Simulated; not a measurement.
# Calculated records

```
RhI3 monolayer in a perpendicular field
1.0
     6.77976    0.00000    0.00000
    -3.38988    5.87145    0.00000
     0.00000    0.00000   21.03078
I Rh
6 2
Direct
  0.64786 0.00000 0.42794
  0.00000 0.64786 0.42794
  0.35214 0.35214 0.42794
  0.35214 0.00000 0.57206
  0.00000 0.35214 0.57206
  0.64786 0.64786 0.57206
  0.33333 0.66667 0.50000
  0.66667 0.33333 0.50000
# method: plane-wave DFT, PBE-D3(BJ), built-in PAW (and 1 further level or step)
# program: unnamed code
# settings of one run: cutoff 420 eV, 6×6×1 k-mesh, smearing width 0.02585 eV, 1 layers, stack RhI3 monolayer
# cost: 4 runs, 4.6 min in all on 4 threads of Arm Neoverse V1, shared host (the runs of this entry)
# notes: The program’s warnings: xc potential rough in thin density. Semilocal functionals give gaps that are too small, and excitons are not included. Spin-orbit coupling is left out, which matters for the bands of elements this heavy.
# gap without field: 1.28 eV
# ionisation energy, upper face: 5.52 eV
# electron affinity, upper face: 4.24 eV
# equivalent conductor thickness, atoms held: 5.38 Å
```

[Logs are printed without paths, hosts, clocks, repeated set-up lines and the standing remarks that a program may print on its own settings, such as how far it seeks lower states.]

[Hosts, paths, dates, database ids (printed as entryN), source tags and the programs' standing remarks are cut or masked in the printed files.]

[Maps of the electrostatic potential energy from the program leave out the sawtooth potential of an applied field or a dipole correction, so their vacuum need not be flat; planar profiles and work functions include it.]
